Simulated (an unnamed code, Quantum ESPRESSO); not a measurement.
# Thickness dependence of 1T-TiTe2, part 5 of 9

What does each added layer of 1T-TiTe2 bring in screening, and what does it do to the gap?

Quantum ESPRESSO 7.5; plane-wave DFT, PBE, GBRV ultrasoft pseudopotentials; geometry by the unnamed code with PAW datasets.

So far. Step 7 (Bands along a path, 1 layer: no field): By band count these two levels touch or overlap: there is no gap, and they are no band edges. Step 10 (Ground state, 2 layers: no field): By band count these two levels touch or overlap: there is no gap, and they are no band edges.

**12. Self-consistent run, 2 layers: field 0.1 V/Å**

File n2.f1.in:

```
&control
  prefix = 'n2.f1'
  outdir = './out'
  pseudo_dir = './pseudo'
  calculation = 'scf'
  tprnfor = .true.
  tefield = .true.
  dipfield = .true.
/
&system
  ibrav = 0
  nat = 6
  ntyp = 2
  ecutwfc = 40
  ecutrho = 200
  occupations = 'smearing'
  smearing = 'fd'
  degauss = 0.004
  edir = 3
  emaxpos = 0.97
  eopreg = 0.04
  eamp = 0.00194469
  nbnd = 28
/
&electrons
  conv_thr = 1e-09
  mixing_beta = 0.4
  electron_maxstep = 120
  mixing_mode = 'plain'
  startingpot = 'file'
/
ATOMIC_SPECIES
  Te  127.6000  te_pbe_v1.uspp.F.UPF
  Ti  47.8670  ti_pbe_v1.4.uspp.F.UPF
CELL_PARAMETERS angstrom
  3.68397176479371 0.00000000000000 -0.00000000000000
  -1.84198588239685 3.19041313513594 0.00000000000000
  -0.00000000000000 0.00000000000000 27.65184330630000
ATOMIC_POSITIONS crystal
  Te  0.666666666667 0.333333333333 0.319631630400
  Ti  0.000000000000 0.000000000000 0.383527272001
  Te  0.333333333333 0.666666666667 0.446250763752
  Te  0.666666666667 0.333333333333 0.553749235482
  Ti  -0.000000000000 -0.000000000000 0.616472727720
  Te  0.333333333333 0.666666666667 0.680368370645
K_POINTS automatic
  12 12 1 0 0 0
```

Launch:

```bash
> cp -r out/n2.f0.save out/n2.f1.save
> OMP_NUM_THREADS=1 mpirun -n 4 pw.x -nk 4 -in n2.f1.in > n2.f1.out
```

The program printed:

```text
[banner, memory and clock lines left out]
Program PWSCF v.7.5 starts
[...]
number of electrons       =        48.00
     number of Kohn-Sham states=           28
     kinetic-energy cutoff     =      40.0000  Ry
     charge density cutoff     =     200.0000  Ry
[...]
number of k points=    74  Fermi-Dirac smearing, width (Ry)=  0.0040
[...]
Dense  grid:   104911 G-vectors     FFT dimensions: (  32,  32, 240)
[...]
The initial density is read from file :
[...]
negative rho (up, down):  5.720E-03 0.000E+00
[...]
Starting wfcs are   36 randomized atomic wfcs
[...]
negative rho (up, down):  5.688E-03 0.000E+00
[...]
estimated scf accuracy    <       0.91135776 Ry
[...]
negative rho (up, down):  4.391E-03 0.000E+00
[...]
estimated scf accuracy    <     729.32812084 Ry
[...]
negative rho (up, down):  4.420E-03 0.000E+00
[...]
estimated scf accuracy    <       0.90495225 Ry
[...]
negative rho (up, down):  4.440E-03 0.000E+00
[...]
estimated scf accuracy    <       0.08440942 Ry
[...]
negative rho (up, down):  4.473E-03 0.000E+00
[...]
estimated scf accuracy    <       0.00707893 Ry
[...]
negative rho (up, down):  4.491E-03 0.000E+00
[...]
estimated scf accuracy    <       0.00300319 Ry
[...]
negative rho (up, down):  4.514E-03 0.000E+00
[...]
estimated scf accuracy    <       0.00315631 Ry
[...]
negative rho (up, down):  4.547E-03 0.000E+00
[...]
estimated scf accuracy    <       0.00193530 Ry
[...]
negative rho (up, down):  4.581E-03 0.000E+00
[...]
estimated scf accuracy    <       0.00135446 Ry
[...]
negative rho (up, down):  5.253E-03 0.000E+00
[...]
estimated scf accuracy    <       0.00099510 Ry
[...]
negative rho (up, down):  5.532E-03 0.000E+00
[...]
estimated scf accuracy    <       0.00001818 Ry
[...]
negative rho (up, down):  5.487E-03 0.000E+00
[...]
estimated scf accuracy    <       0.00012823 Ry
[...]
negative rho (up, down):  5.641E-03 0.000E+00
[...]
estimated scf accuracy    <       0.00007392 Ry
[...]
negative rho (up, down):  5.621E-03 0.000E+00
[...]
estimated scf accuracy    <       0.00003427 Ry
[...]
negative rho (up, down):  5.706E-03 0.000E+00
[...]
estimated scf accuracy    <       0.00001594 Ry
[...]
negative rho (up, down):  5.708E-03 0.000E+00
[...]
estimated scf accuracy    <       0.00001209 Ry
[...]
negative rho (up, down):  5.711E-03 0.000E+00
[...]
estimated scf accuracy    <       0.00000274 Ry
[...]
negative rho (up, down):  5.711E-03 0.000E+00
[...]
estimated scf accuracy    <       0.00000012 Ry
[...]
negative rho (up, down):  5.716E-03 0.000E+00
[...]
estimated scf accuracy    <       0.00000009 Ry
[...]
negative rho (up, down):  5.718E-03 0.000E+00
[...]
estimated scf accuracy    <       0.00000003 Ry
[...]
negative rho (up, down):  5.719E-03 0.000E+00
[...]
estimated scf accuracy    <       0.00000001 Ry
[...]
negative rho (up, down):  5.719E-03 0.000E+00
[...]
estimated scf accuracy    <          1.0E-09 Ry
[...]
negative rho (up, down):  5.719E-03 0.000E+00
[...]
Computed dipole along edir(3) :
        Dipole                0.1549 Ry au,          0.3936 Debye
        Dipole field          0.0009 Ry au,
        E field amplitude [Ha a.u.]:  1.9447E-03
        Potential amp.        0.1061 Ry
        Total length         50.1642 bohr
[...]
the Fermi energy is     1.5161 ev
!    total energy              =    -344.79963369 Ry
     estimated scf accuracy    <          3.3E-10 Ry
     smearing contrib. (-TS)   =      -0.00174270 Ry
     internal energy E=F+TS    =    -344.79789099 Ry
[...]
one-electron contribution =   -2042.83648311 Ry
     hartree contribution      =    1025.82089741 Ry
     xc contribution           =     -94.02416025 Ry
     ewald contribution        =     766.24231988 Ry
     electric field correction =      -0.00046491 Ry
     convergence has been achieved in  23 iterations
     negative rho (up, down):  5.719E-03 0.000E+00
[...]
Total force =     0.009454     Total SCF correction =     0.000061
[...]
```

This step gave:

```
free energy                          : -4691.2380 eV
energy at zero smearing              : -4691.2261 eV
Fermi energy                         : 1.516 eV
dipole along the normal              : 0.08195 e·Å
valence top, on the run's zero       : 2.010 eV
conduction bottom, on the run's zero : 1.249 eV
```

By band count these two levels touch or overlap: there is no gap, and they are no band edges.

**13. Electrostatic potential, 2 layers**

File n2.f1.pot.in:

```
&inputpp
  prefix = 'n2.f1'
  outdir = './out'
  filplot = 'n2.f1.pot.dat'
  plot_num = 11
/
```

Launch:

```bash
> OMP_NUM_THREADS=1 mpirun -n 4 pp.x -in n2.f1.pot.in > n2.f1.pot.out
```

Numbers from this step:

```
slope of the potential above                                          : 0.1001 eV/Å
upper vacuum line continued to the top atoms, over the Fermi level    : 4.679 eV
slope of the potential below                                          : 0.09992 eV/Å
lower vacuum line continued to the bottom atoms, over the Fermi level : 4.943 eV
```

The slope in the vacuum is 0.100 eV/Å for an applied 0.10 V/Å, as it should be.

(Part 5 of 9 ends here.)

[Logs are printed without paths, hosts, clocks, repeated set-up lines and the standing remarks that a program may print on its own settings, such as how far it seeks lower states.]

[Hosts, paths, dates, database ids (printed as entryN), source tags and the programs' standing remarks are cut or masked in the printed files.]

[Maps of the electrostatic potential energy from the unnamed code leave out the sawtooth potential of an applied field or a dipole correction, so their vacuum need not be flat; planar profiles and work functions include it.]
